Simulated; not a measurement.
# Interface layers in Ag/MgO/Ti, part 3 of 7

What does a monolayer at the interface do to tunnelling in Ag/MgO/Ti? The lower electrode is Ag fcc(111), the upper one Ti hcp(0001); the barrier is MgO rock salt(111) (O and Mg faces). In the first transport cell, after relaxation, the nearest pair of electrode and barrier is Ag–O at 2.09 Å, along the normal, at the lower face and Ti–Mg at 3.23 Å, at a slant, at the upper one. Added layers are forced onto the same net, whatever their own spacing. All share a net of side 2.97 Å, which strains the lower electrode by +1.2 %, the upper one by +1.4 % and the barrier by -1.2 %, against typed lattice constants near PBE's. The first steps treat the bulk electrodes alone.

PBE DFT, plane waves, PAW files (the session's first sound run).

So far. Step 4 (Relaxation, 14 atoms, spin none, start network): The largest force component on a free atom ends at 0.031 eV/Å. At one or more of this run's solves the program warned of density in the dipole ramp over its bound, where dipole, forces and levels can be off.

## (5) The open system: T(E), inserted clean, atomic planes in the barrier 6

This step: PBE DFT, plane waves, PAW files; ballistic transmission by layer matching between semi-infinite leads.

System of this step: Ag/MgO/Ti. The cell holds 25 atoms: 8 Ag, 3 O, 3 Mg and 11 Ti. Its edges and angles: a = 2.970 Å, b = 2.970 Å, c = 64.304 Å, α = 90.0°, β = 90.0°, γ = 120.0°. Regions: left electrode, 8 atoms (8 Ag); barrier, 6 atoms (3 O and 3 Mg); right electrode, 11 atoms (11 Ti). Vacuum lies along c.

The relaxed core is set between ideal electrode layers (this cell holds 6 atomic planes between the electrodes; where that differs from the relaxed slab, whole periods were copied in or cut out without a new relaxation), which the solver continues as semi-infinite leads. A wide energy window on a coarse mesh (18×18) shows where the Fermi level lies against the barrier's bands; the projected density of states shows how far the metals' states reach in.

File input.yaml:

```yaml
crystal:
  lattice:
    - [2.97, 0.0, 0.0]
    - [-1.485, 2.5720954492, 0.0]
    - [0.0, 0.0, 64.3035633397]
  atoms:
    - { symbol: Ag, position: [0.66666667, 0.33333333, 0.1088586641] }
    - { symbol: Ag, position: [0.0, 0.0, 0.1456888676] }
    - { symbol: Ag, position: [0.33333333, 0.66666667, 0.1825190712] }
    - { symbol: Ag, position: [0.66666667, 0.33333333, 0.2193492748] }
    - { symbol: Ag, position: [0.0, 0.0, 0.2561794784] }
    - { symbol: Ag, position: [0.33333333, 0.66666667, 0.293009682] }
    - { symbol: Ag, position: [0.66666667, 0.33333333, 0.3298398856] }
    - { symbol: Ag, position: [0.0, 0.0, 0.3659319506] }
    - { symbol: O, position: [0.0, 0.0, 0.3984067946] }
    - { symbol: Mg, position: [0.33333333, 0.66666667, 0.4128695498] }
    - { symbol: O, position: [0.66666667, 0.33333333, 0.4359320662] }
    - { symbol: Mg, position: [0.0, 0.0, 0.4518377846] }
    - { symbol: O, position: [0.33333333, 0.66666667, 0.47471971] }
    - { symbol: Mg, position: [0.66666667, 0.33333333, 0.4910548128] }
    - { symbol: Ti, position: [0.0, 0.0, 0.5337087706] }
    - { symbol: Ti, position: [0.33333333, 0.66666667, 0.5681141987] }
    - { symbol: Ti, position: [0.0, 0.0, 0.6040061028] }
    - { symbol: Ti, position: [0.33333333, 0.66666667, 0.639898007] }
    - { symbol: Ti, position: [0.0, 0.0, 0.6757899111] }
    - { symbol: Ti, position: [0.33333333, 0.66666667, 0.7116818153] }
    - { symbol: Ti, position: [0.0, 0.0, 0.7475737194] }
    - { symbol: Ti, position: [0.33333333, 0.66666667, 0.7834656235] }
    - { symbol: Ti, position: [0.0, 0.0, 0.8193575277] }
    - { symbol: Ti, position: [0.33333333, 0.66666667, 0.8552494318] }
    - { symbol: Ti, position: [0.0, 0.0, 0.8911413359] }
kpoints:
  mp_grid: { grid: [12, 12, 1] }
scf:
  occupations: { method: fermi_dirac, width: 0.1 }
  max_iter: 150
hamiltonian:
  xc: pbe
output:
  transmission:
    kmesh: [18, 18]
    e_range: [-4, 2]
    de: 0.1
    leads: [[3, 4], [19, 21]]
  dos: { projected: true, e_range: [-6, 5], de: 0.05 }
  write_potential: true
  write_density: true
  volumetric_format: npy
```

On the command line:

```console
dft run input.yaml --threads 4 --pin off --max-ram 12288MiB --backend cpu --events-out ev --progress --plain --runs-dir out
```

Numbers of over 12 decimals in the logs are rounded to 6 here.

The program printed:

```text
[...]
Crystal: 25 atoms, lattice volume = 491.223 Å³
Basis set: ecut = 420 eV, 9383 PW (Γ)
Bands: 200, of which v1, the nominal top of the filled ones, is band 166 counted from 1 (165 counted from 0)
Symmetry: 6 space group operations
[...]
k-points: 19 of 144 (time reversal used)
[...]
SCF iter   1: F=—  HF=-95700.458389 eV  |F-HF|=—  |Δ(HF+E_count)|=         —  Δρ=2.27e-2  dr2=5.29e2  ethr=1.77e-3  ⟨swp⟩=5.6  Hψ=12735  notcnv=0  defer=3
[...]
SCF iter  14: F=-95698.914545 eV  HF=-95698.914545 eV  |F-HF|=4.21e-9  |Δ(HF+E_count)|=   3.73e-9  Δρ=1.00e-6  dr2=6.60e-9  ethr=3.01e-11  ⟨swp⟩=5.6  Hψ=9366  notcnv=0
SCF 1 converged in 14 iterations: F = -95698.914545 eV  dr2 = 6.60e-9
[...]
transmission: 174 of 1739 steps passed
transmission: 350 of 1739 steps passed
[...]
transmission: 1739 of 1739 steps passed
WARN: The output density's exchange-correlation potential varies sharply where the density is thin. Do not read a vacuum level from v_tot or v_xc, or from such a field of the output density. On a cell that repeats whose density bears no net charge and no dipole along the vacuum's axis use v_es (v_loc + v_h of the components); under efield.dipole_correction with no amplitude use v_es + v_field, which holds any externa [...]
SCF converged after 14 iterations
Free energy (F): -95698.914545 eV
[...]
Internal energy: -95698.331887 eV  (E = F + TS)
E sigma→0 (E₀):  -95698.623216 eV
Entropy (-TS):   -0.582658 eV (-23.306 meV/atom)
Fermi energy:    10.158418 eV
[...]
--- Band table (eV; the first three rows and the last of 19) ---
  k-point 0: bands = [... 162 lower, 10.3318, 10.4987, 10.5491, 10.7380, 10.7380, 10.7434, 10.7434, 10.7497, ... 30 higher]
  k-point 1: bands = [... 162 lower, 10.2573, 10.3748, 10.4776, 10.5881, 10.6033, 10.6111, 10.6316, 10.6422, ... 30 higher]
  k-point 2: bands = [... 162 lower, 9.9613, 10.0343, 10.1637, 10.1810, 10.2085, 10.2767, 10.3561, 10.4483, ... 30 higher]
  k-point 18: bands = [... 162 lower, 9.9628, 10.0117, 10.0310, 10.1280, 10.1541, 10.2333, 10.2658, 10.2935, ... 30 higher]
--- Transmission ---
  basis      : 61 plane waves across, 47 finite elements along
  points     : 37, standing for a mesh of 18 x 18
  energies   : 61 from -4.000000 to 2.000000 eV about the Fermi level, 0.100000 eV apart; the leads are filled to 0.000000 eV, and channels, transmission and decay are at 0.000000 eV
  crystal 0  : Ag1, at the sites [3, 4], period 2.3683 Å, over 16.58 Å; its Hamiltonian steps by up to 36.8 meV: too much for a lead, lay more layers or, if its atoms are ordered, name the step of that order
    offset         : up to 0.0000 Å between an atom of the period and one for which it stands
    channels       : 8.240741e-1 a spin
    conductance    : none, the energies end too early or step too widely for 300 K: set another output.transmission.e_range or a lower de, or, where they end at an eighth of basis.ecutwfc, a higher one
    slowest decay  : 0.0437 /Å at (0.0000, 0.0000)
  crystal 1  : Ti2, at the sites [19, 21], period 4.6160 Å, over 23.08 Å; its Hamiltonian steps by up to 15.9 meV
[...]
channels       : 5.679012e-1 a spin
[...]
slowest decay  : 0.0295 /Å at (0.3333, 0.1667)
  junction   : crystal 0 to crystal 1, 14.59 to 43.00 Å
    transmission   : 1.939603e-4 a spin
[...]
```

The job ended after 3.3 min (4 threads of Arm Neoverse V1, shared host; peak memory 3.4 GiB; 13 min of CPU time).

In the SCF lines HF is the Harris–Foulkes energy and dr2 the Hartree energy of the density residual, in eV; the loop may stop once dr2 is under the threshold and the program's other checks hold. Hψ counts applications of the Hamiltonian.

Numbers from this step:

```
free energy                                         : -95698.9145 eV
Fermi energy                                        : 10.16 eV
level to which the leads are filled                 : 0 eV from the Fermi level
transmission at the Fermi level (a spin, zone mean) : 1.94e-4
channels of the lower lead                          : 0.8241
channels of the upper lead                          : 0.5679
potential step in the lower lead                    : 36.8 meV
potential step in the upper lead                    : 15.9 meV
```

One spin. Table of transmission, zone mean by energy, zero at the Fermi level:

```
energy (eV)  transmission, zone mean
      -4.00                   0.0367
      -3.70                   0.0734
      -3.40                   0.0923
      -3.30                    0.109
      -3.10                    0.136
      -2.90                    0.204
      -2.60                    0.114
      -2.30                   0.0548
      -2.00                   0.0379
      -1.70                  0.00666
      -1.40                   5.6e-4
      -1.10                  0.00511
      -0.90                  0.00637
      -0.60                  0.00123
      -0.30                   1.5e-4
       0.00                   1.9e-4
       0.30                   1.5e-4
       0.60                   5.1e-4
       0.90                   3.5e-4
       1.10                   1.5e-4
       1.40                   4.7e-4
       1.70                   1.4e-4
       2.00                   5.1e-5
```

One spin. Table of open channels, zone mean by energy, zero at the Fermi level:

```
energy (eV)  lower lead  upper lead
      -4.00        2.14       0.336
      -3.80        2.18       0.373
      -3.60        2.19       0.392
      -3.40        1.96       0.466
      -3.20        1.87       0.503
      -3.00           2       0.522
      -2.80       0.836       0.614
      -2.60       0.392       0.704
      -2.30       0.503       0.769
      -2.10       0.522       0.815
      -1.90       0.522       0.741
      -1.70       0.522       0.676
      -1.50       0.614       0.608
      -1.30       0.651       0.664
      -1.10       0.651       0.985
      -0.90       0.670        1.36
      -0.70       0.670        1.58
      -0.50       0.781        1.17
      -0.30       0.827       0.463
      -0.10       0.827       0.586
       0.00       0.824       0.568
       0.10       0.824       0.759
       0.30       0.806       0.988
       0.60       0.898        1.29
       0.80       0.880        1.48
       1.00       0.880        1.38
       1.20       0.880        1.15
       1.40       0.843        1.01
       1.60       0.861        1.13
       1.80       0.870        1.06
       2.00       0.852        1.19
```

Transmission over k1 and k2. At 0.0000 eV from the Fermi level.

Values in units of 1e-3, 12 rows by 16 columns, each cell a mean:
```
0.0 0.0 0.0 0.0 0.0 0.0 0.0 0.0 0.0 0.0 0.0 0.0 0.0 0.0 0.0 0.0
0.0 0.0 0.0 0.0 0.0 0.0 0.0 0.0 0.0 0.0 0.0 0.0 0.0 0.0 0.0 0.0
0.0 0.0 0.0 0.0 0.0 0.0 0.0 0.0 0.0 0.0 0.0 0.0 0.0 0.0 0.0 0.0
0.0 0.0 0.0 0.0 0.0 0.2 0.1 0.1 0.2 0.0 0.0 0.0 0.0 0.0 0.0 0.0
0.0 0.0 0.0 0.0 0.0 0.1 3.2 3.3 3.1 1.1 0.0 0.0 0.0 0.0 0.0 0.0
0.0 0.0 0.0 0.0 0.0 0.2 3.2 2.0 0.8 2.5 1.9 0.2 0.0 0.0 0.0 0.0
0.0 0.0 0.0 0.0 0.0 0.0 0.1 2.4 2.5 2.8 2.7 0.1 0.0 0.0 0.0 0.0
0.0 0.0 0.0 0.0 0.0 0.0 0.0 0.0 1.6 1.4 1.1 0.2 0.0 0.0 0.0 0.0
0.0 0.0 0.0 0.0 0.0 0.0 0.0 0.0 0.0 0.0 0.0 0.0 0.0 0.0 0.0 0.0
0.0 0.0 0.0 0.0 0.0 0.0 0.0 0.0 0.0 0.0 0.0 0.0 0.0 0.0 0.0 0.0
0.0 0.0 0.0 0.0 0.0 0.0 0.0 0.0 0.0 0.0 0.0 0.0 0.0 0.0 0.0 0.0
0.0 0.0 0.0 0.0 0.0 0.0 0.0 0.0 0.0 0.0 0.0 0.0 0.0 0.0 0.0 0.0
```
Columns: k1 (b1) from -0.5 to 0.444; rows upwards: k2 (b2) from -0.5 to 0.444.

Open channels of the lower lead over k1 and k2. At 0.0000 eV from the Fermi level.

Ten even steps from '0' (0.00) to '9' (1.00):
```
999999999990000000
999999999999000000
999999999999900000
999999999999990000
999999999999999000
999999999999999900
999999999999999990
999999999999999999
999999999099999999
999999999999999999
909999999999999999
900999999999999999
900099999999999999
900009999999999999
900000999999999999
900000099999999999
900000009999999999
999999999999999999
```
Columns: k1 (b1) from -0.5 to 0.444; rows upwards: k2 (b2) from -0.5 to 0.444.

Open channels of the upper lead over k1 and k2. At 0.0000 eV from the Fermi level.

Ten even steps from '0' (0.00) to '9' (2.00):
```
000000000000999990
000000000000999999
000000000000099999
900000000000099999
900000000000009999
000000955900000099
000000599950000000
000000599995000000
000000999099900000
000000059999500000
000000005999500000
099000000955900000
999990000000000000
999999000000000000
099999000000000000
099999900000000000
009999900000000000
000099000000099000
```
Columns: k1 (b1) from -0.5 to 0.444; rows upwards: k2 (b2) from -0.5 to 0.444.

Projected DOS an atom over height of the atomic layer and energy from the Fermi level. Layers: Ag Ag Ag Ag Ag Ag Ag Ag O Mg O Mg O Mg Ti Ti Ti Ti Ti Ti Ti Ti Ti Ti Ti; projections on atoms miss part of the total, and the computed bands can run out at the top of the range; a column is the mean of 2 neighbouring layers, the last of those left over.

Ten even steps from '0' (0.00 states/eV) to '9' (4.17 states/eV), each cell a mean:
```
0000000222224
0000000433333
0000000555554
0000000544445
0000000444546
0000000222226
0000300322223
0001300243344
0001200433333
0000010222322
0001120333332
0001020222221
0014010111111
8878022011110
9677012000000
8887011000000
8768011000000
9998101000000
5676001000000
6556012000000
7885001000000
2441002000000
```
Columns: height of the atomic layer (Å) from 8.18 to 57.3 (not evenly spaced); rows upwards: energy from the Fermi level (eV) from -6 to 1.95.

At the Fermi level the transmission is 1.9e-4, as a zone mean for one spin on this coarse mesh. At the Fermi level the layers of this cell's barrier hold from 1.0e-3 to 0.19 states an eV and atom. In the worse lead the potential repeats within 37 meV, which the program flags as too much for a lead, so G carries that doubt.

## (6) Conductance on a fine mesh, inserted clean, atomic planes in the barrier 6

The conductance needs T(E) within ten thermal energies of the Fermi level, on steps under 1.5 kT, and a finer mesh (36×36), since the current can rest on few wavevectors.

Changes to input.yaml since step 5:

```diff
@@ -40,9 +40,5 @@
   transmission:
-    kmesh: [18, 18]
-    e_range: [-4, 2]
-    de: 0.1
+    kmesh: [36, 36]
+    e_range: [-0.26, 0.27]
+    de: 0.0375
     leads: [[3, 4], [19, 21]]
-  dos: { projected: true, e_range: [-6, 5], de: 0.05 }
-  write_potential: true
-  write_density: true
-  volumetric_format: npy
```

The program printed:

```text
[...]
Crystal: 25 atoms, lattice volume = 491.223 Å³
Basis set: ecut = 420 eV, 9383 PW (Γ)
Bands: 200, of which v1, the nominal top of the filled ones, is band 166 counted from 1 (165 counted from 0)
Symmetry: 6 space group operations
[...]
k-points: 19 of 144 (time reversal used)
[...]
SCF iter   1: F=—  HF=-95700.458389 eV  |F-HF|=—  |Δ(HF+E_count)|=         —  Δρ=2.27e-2  dr2=5.29e2  ethr=1.77e-3  ⟨swp⟩=5.6  Hψ=12735  notcnv=0  defer=3
[...]
SCF iter  14: F=-95698.914545 eV  HF=-95698.914545 eV  |F-HF|=4.21e-9  |Δ(HF+E_count)|=   3.73e-9  Δρ=1.00e-6  dr2=6.60e-9  ethr=3.01e-11  ⟨swp⟩=5.6  Hψ=9366  notcnv=0
SCF 1 converged in 14 iterations: F = -95698.914545 eV  dr2 = 6.60e-9
[...]
transmission: 561 of 5588 steps passed
transmission: 1125 of 5588 steps passed
[...]
transmission: 5588 of 5588 steps passed
SCF converged after 14 iterations
Free energy (F): -95698.914545 eV
[...]
Internal energy: -95698.331887 eV  (E = F + TS)
E sigma→0 (E₀):  -95698.623216 eV
Entropy (-TS):   -0.582658 eV (-23.306 meV/atom)
Fermi energy:    10.158418 eV
[...]
--- Band table (eV; the first three rows and the last of 19) ---
  k-point 0: bands = [... 162 lower, 10.3318, 10.4987, 10.5491, 10.7380, 10.7380, 10.7434, 10.7434, 10.7497, ... 30 higher]
  k-point 1: bands = [... 162 lower, 10.2573, 10.3748, 10.4776, 10.5881, 10.6033, 10.6111, 10.6316, 10.6422, ... 30 higher]
  k-point 2: bands = [... 162 lower, 9.9613, 10.0343, 10.1637, 10.1810, 10.2085, 10.2767, 10.3561, 10.4483, ... 30 higher]
  k-point 18: bands = [... 162 lower, 9.9628, 10.0117, 10.0310, 10.1280, 10.1541, 10.2333, 10.2658, 10.2935, ... 30 higher]
--- Transmission ---
  basis      : 61 plane waves across, 44 finite elements along
  points     : 127, standing for a mesh of 36 x 36
  filling    : by the input's occupations and mesh, since the crystals that have channels conduct as metals do. If one of these is a semiconductor, that mesh has misplaced its level
[...]
filled         : 32.0 meV under the level at which it is neutral
    channels       : 8.449074e-1 a spin
    conductance    : 8.5358e14 S/m² at 300 K; may be off by some 0.0 % by where its bands' edges are placed, 1.8 % from the k-mesh, 0.8 % from the distance to neutral
    slowest decay  : 0.0180 /Å at (0.0278, 0.0000)
[...]
filled         : 38.5 meV under the level at which it is neutral
    channels       : 6.327160e-1 a spin
[...]
slowest decay  : 0.0243 /Å at (0.2222, 0.2222)
  junction   : crystal 0 to crystal 1, 14.59 to 43.00 Å
    transmission   : 2.441518e-4 a spin
    conductance    : 2.4181e11 S/m² at 300 K (2.1731e11 on every other point, 2.4420e11 on every other energy)
    error estimate : 1.0 % from the energy spacing and 5.7 % from band edges of the leads and from resonances (wavevectors taken as independent; lower de), 11.4 % from the k-mesh, 27.1 % from the steps of its leads' Hamiltonians or their offsets (lay more layers), 2.8 % from the distance to neutral
    resistance     : 4.1341e0 Ω µm² beyond half of each lead's own
```

The job ended after 4.3 min (4 threads; peak memory 2.9 GiB).

This step gave:

```
transmission at the Fermi level (a spin, zone mean) : 2.44e-4
channels of the lower lead                          : 0.8449
channels of the upper lead                          : 0.6327
ballistic conductance of the lower lead             : 8.54e14 S/m²
ballistic conductance of the upper lead             : 6.51e14 S/m²
junction conductance                                : 2.42e11 S/m²
error estimates by source, in the log's order       : 1, 5.7, 11.4, 27.1, 2.8 %
resistance-area product beyond the leads            : 4.134 Ω um²
```

One spin. Transmission, zone mean against energy, zero at the Fermi level:

```
energy (eV)  transmission, zone mean
     -0.260                   1.9e-4
     -0.223                   7.3e-4
     -0.185                   5.3e-4
     -0.147                   2.9e-4
     -0.110                   2.1e-4
     -0.072                   2.3e-4
     -0.035                   2.4e-4
      0.003                   2.4e-4
      0.040                   2.4e-4
      0.077                   2.2e-4
      0.115                   2.0e-4
      0.152                   1.8e-4
      0.190                   1.5e-4
      0.228                   1.2e-4
      0.265                   1.4e-4
```

One spin. Table of open channels, zone mean by energy, zero at the Fermi level:

```
energy (eV)  lower lead  upper lead
     -0.260       0.790       0.481
     -0.223       0.790       0.551
     -0.185       0.790       0.573
     -0.147       0.799       0.582
     -0.110       0.823       0.573
     -0.072       0.823       0.610
     -0.035       0.831       0.628
      0.003       0.845       0.633
      0.040       0.854       0.656
      0.077       0.854       0.690
      0.115       0.850       0.769
      0.152       0.850       0.833
      0.190       0.845       0.912
      0.228       0.845       0.870
      0.265       0.845       0.912
```

Transmission over k1 and k2. At 0.0025 eV from the Fermi level.

Ten even steps from '0' (0.00 × 1e-3) to '9' (4.11 × 1e-3), each cell a mean:
```
000000000000000000000000000000000000
000000000000000000000000000000000000
000000000000000000000000000000000000
000000000000000000000000000000000000
000000000000000000000000000000000000
000000000000000000000000000000000000
000000000000110111000000000000000000
000000000001035655411000000000000000
000000000001189989984200000000000000
000000000001089842469821000000000000
000000000000069830005993100000000000
000000000000105984103798020000000000
000000000000000479867998110000000000
000000000000000013789986010000000000
000000000000000001011211110000000000
000000000000000000000000000000000000
000000000000000000000000000000000000
000000000000000000000000000000000000
000000000000000000000000000000000000
000000000000000000000000000000000000
000000000000000000000000000000000000
000000000000000000000000000000000000
```
Columns: k1 (b1) from -0.5 to 0.472; rows upwards: k2 (b2) from -0.5 to 0.472.

G = 2.4e11 S/m² (1/G = 4.14 Ω µm²). The largest error estimate is 27 %, from the leads' potential steps. In the worse lead the potential repeats within 37 meV, which the program flags as too much for a lead, so G carries that doubt. By hand, Landauer's formula with T at one energy: G = (e²/h) ΣT / A = 3.874e-5 S × 4.9e-4 / 7.639 Å² = 2.5e11 S/m², with T summed over both spins. The printed value averages T over the Fermi window and is 0.98 times this.

[end of part 3 of 7]

[Logs are printed without paths, hosts, clocks, repeated set-up lines and the standing remarks that a program may print on its own settings, such as how far it seeks lower states.]

[Hosts, paths, dates, database ids (printed as entryN), source tags and the programs' standing remarks are cut or masked in the printed files.]
